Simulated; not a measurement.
# Simulated STM of Ni(110) with every third atom of each close-packed row removed

What would an STM show on Ni(110) with every third atom of each close-packed row removed at several biases?

Main program and level: unnamed code; plane-wave DFT, PBE-D3(BJ), built-in PAW, in the first sound run; inputs show where later runs differ.

## (1) Set-up

The cell holds 14 atoms: 14 Ni. Its edges and angles: a = 3.520 Å, b = 7.467 Å, c = 21.978 Å, α = 90.0°, β = 90.0°, γ = 90.0°. Vacuum lies along c.

## (2) Relaxing the slab

The structure is relaxed first, because levels and dipoles at a surface follow the positions of the outer atoms.

input.yaml reads:

```yaml
crystal:
  lattice:
    - [3.52, 0.0, 0.0]
    - [0.0, 7.4670476093, 0.0]
    - [0.0, 0.0, 21.9780317396]
  atoms:
    - { symbol: Ni, position: [0.0, 0.0, 0.3867498282], spin: 0.7 }
    - { symbol: Ni, position: [0.0, 0.33333333, 0.3867498282], spin: 0.7 }
    - { symbol: Ni, position: [0.0, 0.66666667, 0.3867498282], spin: 0.7 }
    - { symbol: Ni, position: [0.5, 0.16666667, 0.4433749141], spin: 0.7 }
    - { symbol: Ni, position: [0.5, 0.5, 0.4433749141], spin: 0.7 }
    - { symbol: Ni, position: [0.5, 0.83333333, 0.4433749141], spin: 0.7 }
    - { symbol: Ni, position: [0.0, 0.0, 0.5], spin: 0.7 }
    - { symbol: Ni, position: [0.0, 0.33333333, 0.5], spin: 0.7 }
    - { symbol: Ni, position: [0.0, 0.66666667, 0.5], spin: 0.7 }
    - { symbol: Ni, position: [0.5, 0.16666667, 0.5566250859], spin: 0.7 }
    - { symbol: Ni, position: [0.5, 0.5, 0.5566250859], spin: 0.7 }
    - { symbol: Ni, position: [0.5, 0.83333333, 0.5566250859], spin: 0.7 }
    - { symbol: Ni, position: [0.0, 0.0, 0.6132501718], spin: 0.7 }
    - { symbol: Ni, position: [0.0, 0.33333333, 0.6132501718], spin: 0.7 }
magnetization:
  spin_polarized: true
kpoints:
  mp_grid: { grid: [8, 4, 1] }
hamiltonian:
  xc: pbe
  dispersion: d3bj
scf:
  occupations: { method: fermi_dirac, width: 0.1 }
  convergence: { dr2_threshold: 1.0e-08 }
efield:
  axis: 3
  dipole_correction: true
  ramp_position: 0.97
  ramp_width: 0.06
relax:
  f_tol: 0.015
  max_steps: 90
  constraints: [{ sites: [0, 1, 2, 3, 4, 5] }]
output:
  write_potential: true
  write_density: true
  volumetric_format: npy
```

Launch:

```bash
$ dft run input.yaml --threads 4 --pin off --max-ram 12288MiB --backend cpu --events-out ev --progress --plain --runs-dir out
```

Numbers of over 12 decimals in the logs are rounded to 6 here.

The program printed:

```text
Engine: dft, aarch64-unknown-linux-gnu
Pseudopotentials: kind: paw
Pseudopotential: Ni, paw, valence charge 18, recommended cutoff 420 eV (normal), Ni.paw
Functional definition: PBE
  parameter kappa = 0.804
  parameter beta = 0.066725
  exchange = pbe_x(kappa = kappa, mu = beta*pi^2/3)
  correlation = pbe_c(beta = beta)
Crystal: 14 atoms, lattice volume = 577.671 Å³
Basis set: ecut = 420 eV, 11319 PW (Γ), exchange–correlation on 48×100×300 points (8 copies of the dense FFT grid, shifted against one another)
Bands: 158, of which v1, the nominal top of the filled ones, is band 126 counted from 1 (125 counted from 0)
Symmetry: 4 space group operations
k-points: 15 of 32
Non-local potential: Ni, projectors of the file, l = 0: 3, l = 1: 2, l = 2: 3, l = 3: 1
PAW form: soft (Blöchl's): semilocal exchange-correlation on the pseudo side does not see the compensation charge
PAW one-centre angular grid: Ni, 590 points (default); XC on 64 Gauss nodes
Initial density: superposition of atomic densities (neutral atoms: chi_scale 0, normalization atom)
Starting moments: Σ|m| = 9.8 μB on 14 of 14 sites
Initial wavefunctions: pseudopotential atomic-orbital guess
Functional: x = pbe(κ = 0.804, μ = 0.219515), c = pbe(β = 0.066725)
SCF iter   1: F=—  HF=-81738.478030 eV  |F-HF|=—  |Δ(HF+E_count)|=         —  Δρ=1.99e-2 (↑1.79e-2 ↓1.99e-2)  dr2=1.61e1  dr2_m=1.01e0  M=10.671 μB ∫|m|=11.099 μB  β_m=1.00  ethr=3.10e-3  p=0.000 e·Å  D=7.03e-8 V/Å  ΔV_dip=-0.00 eV  dr2_dipole=3.39e-2  V_vac-E_F(+/−)=7.01/7.01 eV  ⟨swp⟩=10.2  Hψ=24358  notcnv=0  defer=269
Mixer restart at iter 1: flushing history
efield: sawtooth ramp at fractional position 0.9700 (set: `efield.ramp_position`, or a place that a band, a saddle search or an elastic batch's reference lends), width 0.0600; the density the first Hamiltonian is built on has a dipole p = 0.000 e·Å; the dipole correction subtracts the counter field D = 7.03e-8 V/Å, which shifts the + side's vacuum level by -0.00 eV against the − side's; the planar-averaged density in the ramp window peaks in size at 7.1e-6 e/Å³
preconditioner: auto → LDOS  [metal: Δε(μ)=0.003 eV  Ē_g=6.661 eV  σ=0.100 eV  W_gap=0.01  n_scr=126 (ndim 8)  ℏωp=18.3 eV  f_vac=0.645  D(μ)=32.38/eV (n_scr^D=314)]
spin=Collinear: LDOS preconditioning applied to the charge; magnetization (m = ρ↑ − ρ↓) channel mixes plain (no charge-response kernel on spin).
SCF iter   2: F=—  HF=-81740.872468 eV  |F-HF|=—  |Δ(HF+E_count)|=    2.39e0  Δρ=1.42e-2 (↑1.42e-2 ↓1.06e-2)  dr2=4.53e0  dr2_m=4.00e-2  M=10.717 μB ∫|m|=11.578 μB  β_m=0.35  ethr=3.10e-3  p=0.013 e·Å  D=4.15e-3 V/Å  ΔV_dip=-0.09 eV  dr2_dipole=6.40e-3  V_vac-E_F(+/−)=5.95/6.04 eV  ⟨swp⟩=2.8  Hψ=7956  notcnv=0  defer=417
density mixer auto → msr1: a metal under ldos (density of states about μ 3.92 of a free-electron gas's, 126 screened modes)
SCF iter   3: F=—  HF=-81747.169181 eV  |F-HF|=—  |Δ(HF+E_count)|=    6.30e0  Δρ=3.92e-3 (↑3.37e-3 ↓3.92e-3)  dr2=5.09e-1  dr2_m=8.35e-3  M=10.839 μB ∫|m|=11.876 μB  β_m=0.42  ethr=1.80e-3  p=0.021 e·Å  D=6.65e-3 V/Å  ΔV_dip=-0.15 eV  dr2_dipole=2.81e-4  V_vac-E_F(+/−)=5.20/5.35 eV  ⟨swp⟩=2.8  Hψ=7561  notcnv=0  defer=422
SCF iter   4: F=—  HF=-81750.764004 eV  |F-HF|=—  |Δ(HF+E_count)|=    3.59e0  Δρ=6.40e-3 (↑3.83e-3 ↓6.40e-3)  dr2=4.00e-1  dr2_m=1.75e-2  M=10.715 μB ∫|m|=11.888 μB  β_m=0.71  ethr=2.02e-4  p=0.026 e·Å  D=8.11e-3 V/Å  ΔV_dip=-0.18 eV  dr2_dipole=3.42e-4  V_vac-E_F(+/−)=4.72/4.89 eV  ⟨swp⟩=2.4  Hψ=7737  notcnv=0  defer=417
SCF iter   5: F=—  HF=-81752.344854 eV  |F-HF|=—  |Δ(HF+E_count)|=    1.58e0  Δρ=3.89e-3 (↑2.54e-3 ↓3.89e-3)  dr2=1.50e-1  dr2_m=5.59e-3  M=10.487 μB ∫|m|=11.755 μB  β_m=0.65  ethr=1.59e-4  p=0.021 e·Å  D=6.67e-3 V/Å  ΔV_dip=-0.15 eV  dr2_dipole=8.15e-6  V_vac-E_F(+/−)=4.49/4.63 eV  ⟨swp⟩=2.1  Hψ=8599  notcnv=0  defer=423
SCF iter   6: F=—  HF=-81752.351536 eV  |F-HF|=—  |Δ(HF+E_count)|=         —  Δρ=3.40e-3 (↑8.15e-4 ↓3.40e-3)  dr2=4.63e-2  dr2_m=2.11e-2  M=10.190 μB ∫|m|=11.450 μB  β_m=0.65  ethr=5.97e-5  p=0.022 e·Å  D=6.78e-3 V/Å  ΔV_dip=-0.15 eV  dr2_dipole=1.26e-4  V_vac-E_F(+/−)=4.46/4.61 eV  ⟨swp⟩=2.2  Hψ=7763  notcnv=0  defer=420
SCF iter   7: F=—  HF=-81752.349176 eV  |F-HF|=—  |Δ(HF+E_count)|=   2.36e-3  Δρ=1.85e-3 (↑7.05e-4 ↓1.85e-3)  dr2=1.87e-2  dr2_m=3.56e-3  M=10.181 μB ∫|m|=11.435 μB  β_m=0.76  ethr=1.84e-5  p=0.022 e·Å  D=7.05e-3 V/Å  ΔV_dip=-0.15 eV  dr2_dipole=6.96e-8  V_vac-E_F(+/−)=4.41/4.56 eV  ⟨swp⟩=1.9  Hψ=5805  notcnv=0  defer=420
SCF iter   8: F=—  HF=-81752.349522 eV  |F-HF|=—  |Δ(HF+E_count)|=   3.46e-4  Δρ=5.54e-4 (↑3.64e-4 ↓5.54e-4)  dr2=3.37e-3  dr2_m=1.14e-4  M=10.165 μB ∫|m|=11.410 μB  β_m=0.65  ethr=7.43e-6  p=0.021 e·Å  D=6.66e-3 V/Å  ΔV_dip=-0.15 eV  dr2_dipole=4.51e-6  V_vac-E_F(+/−)=4.39/4.53 eV  ⟨swp⟩=2.0  Hψ=7261  notcnv=0  defer=422
SCF iter   9: F=—  HF=-81752.349116 eV  |F-HF|=—  |Δ(HF+E_count)|=   4.06e-4  Δρ=2.19e-4 (↑1.19e-4 ↓2.19e-4)  dr2=3.62e-4  dr2_m=7.07e-5  M=10.158 μB ∫|m|=11.405 μB  β_m=0.71  ethr=1.34e-6  p=0.022 e·Å  D=6.83e-3 V/Å  ΔV_dip=-0.15 eV  dr2_dipole=8.69e-7  V_vac-E_F(+/−)=4.37/4.52 eV  ⟨swp⟩=2.4  Hψ=8231  notcnv=0  defer=422
SCF iter  10: F=—  HF=-81752.349087 eV  |F-HF|=—  |Δ(HF+E_count)|=   2.86e-5  Δρ=1.16e-4 (↑8.04e-5 ↓1.16e-4)  dr2=1.23e-4  dr2_m=8.76e-6  M=10.152 μB ∫|m|=11.402 μB  β_m=0.68  ethr=1.44e-7  p=0.022 e·Å  D=6.81e-3 V/Å  ΔV_dip=-0.15 eV  dr2_dipole=1.85e-8  V_vac-E_F(+/−)=4.36/4.51 eV  ⟨swp⟩=3.1  Hψ=9663  notcnv=0  defer=422
SCF iter  11: F=—  HF=-81752.349125 eV  |F-HF|=—  |Δ(HF+E_count)|=   3.74e-5  Δρ=6.84e-5 (↑3.79e-5 ↓6.84e-5)  dr2=3.57e-5  dr2_m=4.50e-6  M=10.154 μB ∫|m|=11.404 μB  β_m=0.59  ethr=4.89e-8  p=0.022 e·Å  D=6.77e-3 V/Å  ΔV_dip=-0.15 eV  dr2_dipole=2.66e-7  V_vac-E_F(+/−)=4.36/4.51 eV  ⟨swp⟩=2.0  Hψ=7990  notcnv=0  defer=422
SCF iter  12: F=—  HF=-81752.349122 eV  |F-HF|=—  |Δ(HF+E_count)|=   2.74e-6  Δρ=1.86e-5 (↑1.86e-5 ↓1.81e-5)  dr2=3.04e-6  dr2_m=5.27e-7  M=10.155 μB ∫|m|=11.405 μB  β_m=0.59  ethr=1.42e-8  p=0.022 e·Å  D=6.78e-3 V/Å  ΔV_dip=-0.15 eV  dr2_dipole=5.56e-9  V_vac-E_F(+/−)=4.36/4.51 eV  ⟨swp⟩=2.0  Hψ=6804  notcnv=0  defer=422
SCF iter  13: F=—  HF=-81752.349122 eV  |F-HF|=—  |Δ(HF+E_count)|=   5.41e-7  Δρ=8.84e-6 (↑4.53e-6 ↓8.84e-6)  dr2=2.00e-7  dr2_m=1.52e-7  M=10.155 μB ∫|m|=11.405 μB  β_m=0.74  ethr=1.21e-9  p=0.022 e·Å  D=6.77e-3 V/Å  ΔV_dip=-0.15 eV  dr2_dipole=2.26e-10  V_vac-E_F(+/−)=4.36/4.51 eV  ⟨swp⟩=2.2  Hψ=7581  notcnv=0  defer=422
[...]
SCF iter   6: F=—  HF=-81752.521883 eV  |F-HF|=—  |Δ(HF+E_count)|=   2.59e-6  Δρ=1.02e-5 (↑1.01e-5 ↓1.02e-5)  dr2=1.08e-6  dr2_m=1.76e-7  M=10.059 μB ∫|m|=11.284 μB  β_m=0.67  ethr=3.38e-10  p=0.005 e·Å  D=1.54e-3 V/Å  ΔV_dip=-0.03 eV  dr2_dipole=2.64e-8  V_vac-E_F(+/−)=4.45/4.49 eV  ⟨swp⟩=3.1  Hψ=10210  notcnv=0  defer=426
SCF iter   7: F=—  HF=-81752.521883 eV  |F-HF|=—  |Δ(HF+E_count)|=   1.50e-7  Δρ=5.21e-6 (↑5.21e-6 ↓3.48e-6)  dr2=4.85e-7  dr2_m=3.60e-8  M=10.058 μB ∫|m|=11.283 μB  β_m=0.58  ethr=3.38e-10  p=0.005 e·Å  D=1.53e-3 V/Å  ΔV_dip=-0.03 eV  dr2_dipole=6.15e-8  V_vac-E_F(+/−)=4.45/4.49 eV  ⟨swp⟩=2.1  Hψ=8483  notcnv=0  defer=426
SCF iter   8: F=—  HF=-81752.521883 eV  |F-HF|=—  |Δ(HF+E_count)|=   1.54e-8  Δρ=2.76e-6 (↑1.47e-6 ↓2.76e-6)  dr2=2.30e-8  dr2_m=2.01e-8  M=10.058 μB ∫|m|=11.283 μB  β_m=0.73  ethr=1.92e-10  p=0.005 e·Å  D=1.53e-3 V/Å  ΔV_dip=-0.03 eV  dr2_dipole=2.35e-9  V_vac-E_F(+/−)=4.45/4.49 eV  ⟨swp⟩=2.1  Hψ=6899  notcnv=0  defer=426
SCF iter   9: F=—  HF=-81752.521883 eV  |F-HF|=—  |Δ(HF+E_count)|=   6.12e-8  Δρ=1.62e-6 (↑1.12e-6 ↓1.62e-6)  dr2=2.38e-8  dr2_m=1.80e-9  M=10.058 μB ∫|m|=11.283 μB  β_m=0.60  ethr=9.12e-12  p=0.005 e·Å  D=1.53e-3 V/Å  ΔV_dip=-0.03 eV  dr2_dipole=4.64e-14  V_vac-E_F(+/−)=4.45/4.49 eV  ⟨swp⟩=3.0  Hψ=9526  notcnv=0  defer=426
SCF iter  10: F=—  HF=-81752.521883 eV  |F-HF|=—  |Δ(HF+E_count)|=  4.07e-10  Δρ=5.43e-7 (↑4.43e-7 ↓5.43e-7)  dr2=2.10e-9  dr2_m=5.92e-10  M=10.058 μB ∫|m|=11.283 μB  β_m=0.59  ethr=9.12e-12  p=0.005 e·Å  D=1.53e-3 V/Å  ΔV_dip=-0.03 eV  dr2_dipole=4.59e-11  V_vac-E_F(+/−)=4.45/4.49 eV  ⟨swp⟩=2.0  Hψ=7745  notcnv=0  defer=426
SCF iter  11: F=—  HF=-81752.521883 eV  |F-HF|=—  |Δ(HF+E_count)|=   6.96e-9  Δρ=1.82e-7 (↑1.66e-7 ↓1.82e-7)  dr2=2.54e-10  dr2_m=9.25e-11  M=10.058 μB ∫|m|=11.283 μB  β_m=0.61  ethr=1.00e-12  p=0.005 e·Å  D=1.53e-3 V/Å  ΔV_dip=-0.03 eV  dr2_dipole=4.73e-11  V_vac-E_F(+/−)=4.45/4.49 eV  ⟨swp⟩=2.6  Hψ=7811  notcnv=0  defer=426
SCF iter  12: F=-81752.521883 eV  HF=-81752.521883 eV  |F-HF|=6.37e-9  |Δ(HF+E_count)|=  9.90e-10  Δρ=7.81e-7 (↑5.50e-8 ↓7.81e-7)  dr2=6.76e-9  dr2_m=8.34e-10  M=10.058 μB ∫|m|=11.283 μB  ethr=1.00e-12  p=0.005 e·Å  D=1.53e-3 V/Å  ΔV_dip=-0.03 eV  dr2_dipole=1.05e-9  V_vac-E_F(+/−)=4.45/4.49 eV  ⟨swp⟩=6.0  Hψ=25361  notcnv=0
SCF 5 converged in 12 iterations: F = -81752.521883 eV  dr2 = 6.76e-9
relax step   5: F+E_penalty+E_count = -81752.52188286 eV  Δ(F+E_penalty+E_count) = -1.522e-4 eV  max|allowed force component| = 2.555e-3 eV/Å  Δτ_max = 0.0040 Å  (12 SCF iters, accepted)
NSCF: frozen V_eff on 15 k-points
the band table was solved once a step of the walk had ended and its energy, with any forces and stress, was formed, with the checks that follow a solve (22911 applications of the Hamiltonian). They found nothing against the state; the energy, forces and stress were not computed again (output.eigenvalues in the input reference)
WARN: The output density's exchange-correlation potential varies sharply where the density is thin. Do not read a vacuum level from v_tot or v_xc, or from such a field of the output density. On a cell that repeats whose density bears no net charge and no dipole along the vacuum's axis use v_es (v_loc + v_h of the components); under efield.dipole_correction with no amplitude use v_es + v_field, which holds any externa [...]
SCF converged after 12 iterations
Magnetization: 10.0581 μB (131.0291 up, 120.9709 down)
Absolute magnetization: 11.2924 μB (∫|ρ↑−ρ↓|, with the PAW one-centre terms)
Spin contamination: 0.1394 ħ² per cell (⟨S²⟩ above its minimum at these occupations)
Per-site moments (μB) at R_I (Å): [(0.792375, 1.004058), (0.792375, 1.004058), (0.813207, 1.026719), (0.700101, 1.018130), (0.702399, 1.013033), (0.702399, 1.013033), (0.727140, 0.973611), (0.727140, 0.973611), (0.704987, 1.015933), (0.674407, 0.988989), (0.731706, 1.002781), (0.731706, 1.002781), (0.831443, 0.973611), (0.831443, 0.973611)]
Free energy (F): -81752.521883 eV
Harris-Foulkes:  -81752.521883 eV  (|F-HF|=6.37e-9)
Internal energy: -81751.649173 eV  (E = F + TS)
E sigma→0 (E₀):  -81752.085528 eV
Entropy (-TS):   -0.872710 eV (-62.336 meV/atom)
Fermi energy:    1.548658 eV
Dipole field:    D = 0.001503 V/Å  (p = 0.004797 e·Å, saw-weighted, corrected)
Work function:   Φ+ = 4.4551 eV   Φ− = 4.4881 eV
Levels:          The Fermi level and band energies are counted from a zero that moves with the ramp; work functions are not
--- Per-component energies (eV) ---
  E_band       = -8113.303180
  E_kinetic    = 3939.881150
  E_local      = -487615.466075  (includes V_loc(G=0)·N_el)
  E_nonlocal   = 8934.445389
  E_hartree    = 237770.795093
  E_xc         = -1170.842893
  E_vxc        = -1508.279891  (∫ρ·V_xc dr)
  E_paw        = -22844.901586  (= ΣΔE_a)
  E_vpaw       = -7405.572304  (= ΣTr[D̂ρ^β])
  E_aug_tail   = 0.007399  (compensation charges beyond the density's cutoff)
  E_efield     = 0.000004  (sawtooth field / dipole correction)
  E_vefield    = 0.081811  (∫n·V_field dr)
  E_ewald      = 179238.560522
  E_disp       = -4.128176  (pairwise vdW)
  E_smearing   = -0.872710  (= −TS)
  E_closure    = -0.000000  (closes the sum)
  Σ components = -81752.521883   (vs F -81752.521883, Δ=0.00e0)
--- Forces (eV/Å), atoms counted from 1 ---
  atom   1  Ni     0.00000000     0.01941978     0.57758177
  atom   2  Ni     0.00000000    -0.01941978     0.57758177
  atom   3  Ni     0.00000000     0.00000000     0.74690366
  atom   4  Ni     0.00000000     0.00000000    -0.66715563
  atom   5  Ni     0.00000000     0.13671818    -0.61677133
  atom   6  Ni     0.00000000    -0.13671818    -0.61677133
  atom   7  Ni     0.00000000     0.00111207    -0.00027353
  atom   8  Ni     0.00000000    -0.00111207    -0.00027353
  atom   9  Ni     0.00000000     0.00000000     0.00134658
  atom  10  Ni     0.00000000     0.00000000     0.00016885
  atom  11  Ni     0.00000000    -0.00255470    -0.00080722
  atom  12  Ni     0.00000000     0.00255470    -0.00080722
  atom  13  Ni     0.00000000     0.00215641    -0.00033019
  atom  14  Ni     0.00000000    -0.00215641    -0.00033019
  max |Σ_I F_I| component: 6.24e-5 eV/Å
--- Band table (eV; the first three rows and the last of 30) ---
  k-point 0 ↑: bands = [... 122 lower, 0.8163, 0.8460, 0.8709, 0.8796, 0.9477, 0.9761, 0.9794, 1.0044, ... 28 higher]
  k-point 1 ↑: bands = [... 122 lower, 0.8335, 0.8705, 0.8962, 0.8969, 0.9388, 0.9514, 1.0963, 1.1041, ... 28 higher]
  k-point 2 ↑: bands = [... 122 lower, 0.8081, 0.8340, 0.8408, 0.9206, 0.9286, 0.9449, 1.1038, 1.1113, ... 28 higher]
  k-point 14 ↓: bands = [... 122 lower, 1.6998, 1.7346, 1.7531, 1.7978, 1.8082, 1.8552, 1.8616, 1.9517, ... 28 higher]
--- Relaxed structure (5 steps of the walk, 5 accepted, 0 SCFs on fresh bases) ---
  F+E_penalty+E_count = -81752.52188286 eV   max|allowed force component| = 2.555e-3 eV/Å
  atoms:
    - { symbol: Ni, position: [0.0, 1.6666666697544893e-9, 0.3867498282] }
    - { symbol: Ni, position: [0.0, 0.333333, 0.3867498282] }
    - { symbol: Ni, position: [0.0, 0.666667, 0.3867498282] }
    - { symbol: Ni, position: [0.5, 0.166667, 0.443375] }
    - { symbol: Ni, position: [0.5, 0.500000, 0.443375] }
    - { symbol: Ni, position: [0.5, 0.833333, 0.443375] }
    - { symbol: Ni, position: [0, -0.00163706, 0.497499] }
    - { symbol: Ni, position: [0, 0.334970, 0.497499] }
    - { symbol: Ni, position: [0.0, 0.666667, 0.500536] }
    - { symbol: Ni, position: [0.5, 0.166667, 0.556153] }
    - { symbol: Ni, position: [0.5, 0.501545, 0.555285] }
    - { symbol: Ni, position: [0.5, 0.831788, 0.555285] }
    - { symbol: Ni, position: [0.0, 0.00244702, 0.604882] }
    - { symbol: Ni, position: [0.0, 0.330886, 0.604882] }
```

Elapsed: 11 min, on 4 threads of Arm Neoverse V2, shared host; peak memory 2.9 GiB; 42 min of CPU time.

Step by step:

| step | energy less that of the first step (eV) | largest force component (eV/Å) |
| --- | --- | --- |
| 1 | 0.0000 | 0.9114 |
| 2 | -0.1119 | 0.5528 |
| 3 | -0.1710 | 0.1115 |
| 4 | -0.1726 | 0.0244 |
| 5 | -0.1728 | 0.0026 |

The run keeps the 4 symmetry operations that it works with, so distortions that break them were not tested.

The atoms that moved most (Å):

| atom | dx | dy | dz | length |
| --- | --- | --- | --- | --- |
| Ni13 | 0.000 | 0.018 | -0.184 | 0.185 |
| Ni14 | 0.000 | -0.018 | -0.184 | 0.185 |
| Ni8 | 0.000 | 0.012 | -0.055 | 0.056 |
| Ni7 | 0.000 | -0.012 | -0.055 | 0.056 |
| Ni11 | 0.000 | 0.012 | -0.029 | 0.032 |
| Ni12 | 0.000 | -0.012 | -0.029 | 0.032 |
| Ni9 | 0.000 | 0.000 | 0.012 | 0.012 |
| Ni10 | 0.000 | 0.000 | -0.010 | 0.010 |

Numbers from this step:

- energy at zero smearing: -81752.0855 eV
- total moment: 10.06 μB
- work function, upper face: 4.455 eV
- work function, lower face: 4.488 eV
- dipole along the normal: 0.004797 e·Å
- step between the vacuum levels: -0.03302 eV

Site moment by atom:

| atom | site moment (μB) |
| --- | --- |
| Ni1 | 0.792 |
| Ni2 | 0.792 |
| Ni3 | 0.813 |
| Ni4 | 0.700 |
| Ni5 | 0.702 |
| Ni6 | 0.702 |
| Ni7 | 0.727 |
| Ni8 | 0.727 |
| Ni9 | 0.705 |
| Ni10 | 0.674 |
| Ni11 | 0.732 |
| Ni12 | 0.732 |
| Ni13 | 0.831 |
| Ni14 | 0.831 |

The relaxation took 5 steps and lowered the energy by 0.17 eV; the largest force on the free atoms ends at 0.0026 eV/Å.

The work function of the upper face is 4.46 eV.

(Part 1 of 5 ends here.)

[Logs are printed without paths, hosts, clocks, repeated set-up lines and the standing remarks that a program may print on its own settings, such as how far it seeks lower states.]

[Hosts, paths, dates, database ids (printed as entryN), source tags and the programs' standing remarks are cut or masked in the printed files.]
